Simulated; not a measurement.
# Simulated STM of CS2 on Cu(100), top site, part 2 of 2

Aim: Tersoff-Hamann images and vacuum spectra of CS2 on Cu(100), top site.

Plane-wave DFT, PBE-D3(BJ), built-in PAW (the session's first sound run).

So far, work function, upper face (eV): step 2 (relaxation) 4.82.

### Step 3. Images and spectra (continued)

Band density in the cb plane at fractional x = 0.000, with atoms of Cu and S and C within 0.2 Å of it.

Ten steps, logarithmic in the rise over the least value, from '0' (0.00 Å⁻³) to '9' (0.29 Å⁻³), each cell a mean:
```
00012367411122468745765421000000000000000000
00011233211112235433423322110000000000000000
00011222211112223321244334310000000000000000
00012222211112222211355155421000000000000000
00112222211112222322465266421000000000000000
00112345311112225653354345321000000000000000
00112478521112348984233123210000000000000000
00112367411112357862111011100000000000000000
00011233211112233432110000000000000000000000
00011111111111122332110000000000000000000000
00001111111111112222110000000000000000000000
00011222111111222332110000000000000000000000
00012245311112245642110000000000000000000000
00112378521112358973222112110000000000000000
00112367421112236873344244310000000000000000
00112333211112223432455355421000000000000000
00112222211112222211465156421000000000000000
00012222211112222211244245321000000000000000
00011222211112224432223323210000000000000000
00012245311122347535644421100000000000000000
00012378511123589856876531000000000000000000
```
Columns run along c (16.0 Å, from fractional 0.26 to 0.94 of the cell), rows up along b (7.7 Å). Atoms in or near the plane, at fractional coordinates: Cu at (0.36, 0.00), Cu at (0.36, 0.33), Cu at (0.36, 0.67), Cu at (0.51, 0.00), Cu at (0.52, 0.33), Cu at (0.52, 0.67), S at (0.61, 0.20), C at (0.59, 0.00), S at (0.61, 0.80).

Band density in the cb plane at fractional x = 0.000, with atoms of Cu and S and C within 0.2 Å of it.

Values in units of 1e-1 Å⁻³, 11 rows by 16 columns, each cell a mean:
```
0.0 0.2 1.2 0.2 0.1 0.8 1.0 0.6 0.3 0.1 0.0 0.0 0.0 0.0 0.0 0.0
0.0 0.1 0.2 0.1 0.1 0.1 0.1 0.2 0.4 0.4 0.0 0.0 0.0 0.0 0.0 0.0
0.0 0.1 0.4 0.1 0.1 0.1 0.5 0.5 0.5 0.5 0.0 0.0 0.0 0.0 0.0 0.0
0.0 0.2 2.9 0.3 0.1 0.7 4.5 0.2 0.1 0.1 0.0 0.0 0.0 0.0 0.0 0.0
0.0 0.1 0.5 0.1 0.1 0.3 0.6 0.1 0.0 0.0 0.0 0.0 0.0 0.0 0.0 0.0
0.0 0.1 0.2 0.1 0.1 0.1 0.2 0.1 0.0 0.0 0.0 0.0 0.0 0.0 0.0 0.0
0.0 0.2 1.1 0.1 0.1 0.5 1.6 0.1 0.0 0.0 0.0 0.0 0.0 0.0 0.0 0.0
0.0 0.2 2.4 0.2 0.1 0.5 3.9 0.3 0.2 0.2 0.0 0.0 0.0 0.0 0.0 0.0
0.0 0.1 0.2 0.1 0.1 0.1 0.2 0.5 0.5 0.6 0.0 0.0 0.0 0.0 0.0 0.0
0.0 0.1 0.2 0.1 0.1 0.2 0.2 0.2 0.3 0.3 0.0 0.0 0.0 0.0 0.0 0.0
0.0 0.2 2.3 0.2 0.1 1.4 1.6 1.0 0.5 0.0 0.0 0.0 0.0 0.0 0.0 0.0
```
Columns run along c (16.0 Å, from fractional 0.26 to 0.94 of the cell), rows up along b (7.7 Å). Atoms in or near the plane, at fractional coordinates: Cu at (0.36, 0.00), Cu at (0.36, 0.33), Cu at (0.36, 0.67), Cu at (0.51, 0.00), Cu at (0.52, 0.33), Cu at (0.52, 0.67), S at (0.61, 0.20), C at (0.59, 0.00), S at (0.61, 0.80).

Band density in the cb plane at fractional x = 0.000, with atoms of Cu and S and C within 0.2 Å of it.

Values in units of 1e0 Å⁻³, 11 rows by 16 columns, each cell a mean:
```
0.0 0.0 0.1 2.4 0.3 0.0 0.4 0.4 0.1 0.1 0.0 0.0 0.0 0.0 0.0 0.0
0.0 0.0 0.0 0.1 0.0 0.0 0.0 0.0 0.0 0.1 0.1 0.0 0.0 0.0 0.0 0.0
0.0 0.0 0.1 0.6 0.1 0.0 0.1 0.4 0.1 0.1 0.1 0.0 0.0 0.0 0.0 0.0
0.0 0.0 0.2 6.0 0.5 0.0 0.3 3.8 0.1 0.0 0.0 0.0 0.0 0.0 0.0 0.0
0.0 0.0 0.1 0.7 0.1 0.0 0.1 0.4 0.0 0.0 0.0 0.0 0.0 0.0 0.0 0.0
0.0 0.0 0.0 0.1 0.0 0.0 0.0 0.1 0.0 0.0 0.0 0.0 0.0 0.0 0.0 0.0
0.0 0.0 0.1 2.1 0.2 0.0 0.2 1.3 0.0 0.0 0.0 0.0 0.0 0.0 0.0 0.0
0.0 0.0 0.2 5.0 0.4 0.0 0.3 3.2 0.1 0.0 0.0 0.0 0.0 0.0 0.0 0.0
0.0 0.0 0.0 0.2 0.0 0.0 0.0 0.1 0.1 0.1 0.1 0.0 0.0 0.0 0.0 0.0
0.0 0.0 0.0 0.2 0.0 0.0 0.0 0.1 0.0 0.1 0.1 0.0 0.0 0.0 0.0 0.0
0.0 0.0 0.1 4.6 0.4 0.0 0.7 0.8 0.1 0.1 0.0 0.0 0.0 0.0 0.0 0.0
```
Columns run along c (16.0 Å, from fractional 0.21 to 0.89 of the cell), rows up along b (7.7 Å). Atoms in or near the plane, at fractional coordinates: Cu at (0.36, 0.00), Cu at (0.36, 0.33), Cu at (0.36, 0.67), Cu at (0.51, 0.00), Cu at (0.52, 0.33), Cu at (0.52, 0.67), S at (0.61, 0.20), C at (0.59, 0.00), S at (0.61, 0.80).

By hand: a state at energy E under a flat barrier decays with κ = 0.512 √(barrier in eV) Å⁻¹. For the window at +0.3 V the mean barrier is 4.82 − (+0.15) = 4.67 eV, so κ = 1.11 Å⁻¹ for states at the zone centre; the fit gives 1.19 Å⁻¹. It is larger, as for states with momentum along the surface, which decay faster.

Over the biases and setpoints the corrugation runs from 1.00 to 1.9 Å.

### Step 4. Another functional: hamiltonian.xc = "lda"

This step: plane-wave DFT, LDA, built-in PAW; Tersoff-Hamann images, but for the change named below.

The geometry is kept and the functional is LDA; other changes against the main runs: but for the change named below files and no dispersion term, which doesn't act on the electrons.

input.yaml reads:

```yaml
crystal:
  lattice:
    - [7.6579664403, 0.0, 0.0]
    - [0.0, 7.6579664403, 0.0]
    - [0.0, 0.0, 23.51]
  atoms:
    - { symbol: Cu, position: [0.0, 0.0, 0.3615482773] }
    - { symbol: Cu, position: [0.0, 0.33333333, 0.3615482773] }
    - { symbol: Cu, position: [0.0, 0.66666667, 0.3615482773] }
    - { symbol: Cu, position: [0.33333333, 0.0, 0.3615482773] }
    - { symbol: Cu, position: [0.33333333, 0.33333333, 0.3615482773] }
    - { symbol: Cu, position: [0.33333333, 0.66666667, 0.3615482773] }
    - { symbol: Cu, position: [0.66666667, 0.0, 0.3615482773] }
    - { symbol: Cu, position: [0.66666667, 0.33333333, 0.3615482773] }
[... 18 atom lines left out ...]
    - { symbol: Cu, position: [0.664417454, 0.6656257531, 0.5107939075] }
    - { symbol: S, position: [0.0, 0.2044226407, 0.609617727] }
    - { symbol: C, position: [0.0, 0.0, 0.5859367434] }
    - { symbol: S, position: [1.0, 0.7955773593, 0.609617727] }
kpoints:
  mp_grid: { grid: [8, 8, 1] }
hamiltonian:
  xc: lda
scf:
  occupations: { method: fermi_dirac, width: 0.05 }
  convergence: { dr2_threshold: 1.0e-09 }
  n_extra_bands: 54
efield:
  axis: 3
  dipole_correction: true
  ramp_position: 0.97
  ramp_width: 0.06
output:
  band_densities: [{ e_range: [-1.0, 0] }, { e_range: [0, 1.0] }]
  write_potential: true
  write_density: true
  volumetric_format: npy
```

The run is started by

```console
> dft run input.yaml --threads 4 --pin off --max-ram 12288MiB --backend cpu --events-out ev --progress --plain --runs-dir out
```

Run time: 9 min. Hardware: 4 threads of Intel Xeon Platinum 8488C (Sapphire Rapids), shared host; peak memory 11 GiB.

Numbers from this step:

```
energy at zero smearing        : -178970.5781 eV
work function, upper face      : 5.069 eV
work function, lower face      : 4.946 eV
dipole along the normal        : -0.03987 e·Å
decay constant at -1 V         : 1.257 Å⁻¹
decay constant at +1 V         : 1.205 Å⁻¹
step between the vacuum levels : 0.1230 eV
```

The work function comes to 5.07 eV, +0.25 eV from the first level.

### Step 5. Another functional: hamiltonian.xc = "rpbe"

This step: plane-wave DFT, RPBE, built-in PAW; Tersoff-Hamann images, but for the change named below.

The geometry is kept and the functional is RPBE; other changes against the main runs: but for the change named below files and no dispersion term, which doesn't act on the electrons.

input.yaml, as its differences from that of step 4:

```diff
@@ -39,3 +39,3 @@
 hamiltonian:
-  xc: lda
+  xc: rpbe
 scf:
```

The job ended after 9.7 min (4 threads; peak memory 11 GiB).

This step gave:

| Property | Result |
| --- | --- |
| energy at zero smearing | -181073.0211 eV |
| work function, upper face | 4.722 eV |
| work function, lower face | 4.409 eV |
| dipole along the normal | -0.1014 e·Å |
| decay constant at -1 V | 1.204 Å⁻¹ |
| decay constant at +1 V | 1.154 Å⁻¹ |
| step between the vacuum levels | 0.3130 eV |

The work function comes to 4.72 eV, -0.10 eV from the first level.

### Step 6. A changed input

This step: plane-wave DFT, PBE-D3(BJ), built-in PAW; Tersoff-Hamann images.

A run with a changed input: it repeats the earlier run that gave the images with kpoints.mp_grid.grid from [8, 8, 1] to [2, 2, 1]; its output block differs too.

input.yaml, as its differences from that of step 5:

```diff
@@ -37,5 +37,6 @@
 kpoints:
-  mp_grid: { grid: [8, 8, 1] }
+  mp_grid: { grid: [2, 2, 1] }
 hamiltonian:
-  xc: rpbe
+  xc: pbe
+  dispersion: d3bj
 scf:
```

Elapsed: 78 s, on 4 threads; peak memory 6.9 GiB.

| quantity | this run | earlier run | difference |
| --- | --- | --- | --- |
| work function, upper face (eV) | 4.837 | 4.822 | 0.016 |
| work function, lower face (eV) | 4.629 | 4.587 | 0.041 |
| dipole along the normal (e·Å) | -0.06761 | -0.07598 | 0.0084 |
| decay constant at -1 V (Å⁻¹) | 1.219 | 1.221 | -0.0013 |
| decay constant at +1 V (Å⁻¹) | 1.173 | 1.170 | 0.0031 |

What moves beyond 0.01 in its unit (for the dipole 0.5 % and 5e-5 e·Å): dipole along the normal (+0.00837 e·Å), work function, lower face (+0.0415 eV) and work function, upper face (+0.0156 eV).

The change shows in the results, which are not taken further.

### Step 7. A changed input: accuracy = "medium"

Another changed input: it repeats the earlier run that gave the images with accuracy to medium; its output block differs too.

input.yaml, as its differences from that of step 6:

```diff
@@ -37,3 +37,3 @@
 kpoints:
-  mp_grid: { grid: [2, 2, 1] }
+  mp_grid: { grid: [8, 8, 1] }
 hamiltonian:
@@ -55 +55,2 @@
   volumetric_format: npy
+accuracy: medium
```

The job ended after 10 min (4 threads; peak memory 11 GiB; 41 min of CPU time).

Numbers from this step:

| Property | Result |
| --- | --- |
| energy at zero smearing | -180933.8202 eV |
| work function, upper face | 4.822 eV |
| work function, lower face | 4.587 eV |
| dipole along the normal | -0.07598 e·Å |
| decay constant at -1 V | 1.221 Å⁻¹ |
| decay constant at +1 V | 1.170 Å⁻¹ |
| step between the vacuum levels | 0.2344 eV |

| quantity | this run | earlier run | difference |
| --- | --- | --- | --- |
| work function, upper face (eV) | 4.822 | 4.822 | -7.9e-9 |
| work function, lower face (eV) | 4.587 | 4.587 | 8.5e-9 |
| dipole along the normal (e·Å) | -0.07598 | -0.07598 | 5.3e-9 |
| decay constant at -1 V (Å⁻¹) | 1.221 | 1.221 | 9.8e-11 |
| decay constant at +1 V (Å⁻¹) | 1.170 | 1.170 | -2.4e-7 |

Nothing in the table moves by 0.01 in its unit (for the dipole 0.5 % and 5e-5 e·Å).

### Step 8. Outcome

- work function: 4.82 eV
- filled states, sample bias -0.3 V, setpoint the mean density at 4 Å: corrugation 1.6 Å, highest over S
- filled states, sample bias -1 V, setpoint the mean density at 4 Å: corrugation 1.7 Å, highest over S
- filled states, sample bias -2 V, setpoint the mean density at 4 Å: corrugation 1.7 Å, highest over S
- empty states, sample bias +0.3 V, setpoint the mean density at 4 Å: corrugation 1.9 Å, highest over S
- empty states, sample bias +1 V, setpoint the mean density at 4 Å: corrugation 1.7 Å, highest over S
- empty states, sample bias +2 V, setpoint the mean density at 4 Å: corrugation 1.00 Å, highest over S

What this shows: The bright spots lie over S in the filled states and over S in the empty states, with corrugations from 1.00 to 1.9 Å. Between 3 and 5 Å the density falls as exp(−2κz) with κ from 1.08 to 1.26 Å⁻¹, so the current drops by a factor of 8.7 to 12 per ångström. The Tersoff-Hamann model takes an s-wave tip and leaves out forces between tip and sample. Images nearer than 3 Å are at the edge of what it can describe. The in-plane cell was held at the value typed in, not relaxed.

[Logs are printed without paths, hosts, clocks, repeated set-up lines and the standing remarks that a program may print on its own settings, such as how far it seeks lower states.]

[Hosts, paths, dates, database ids (printed as entryN), source tags and the programs' standing remarks are cut or masked in the printed files.]
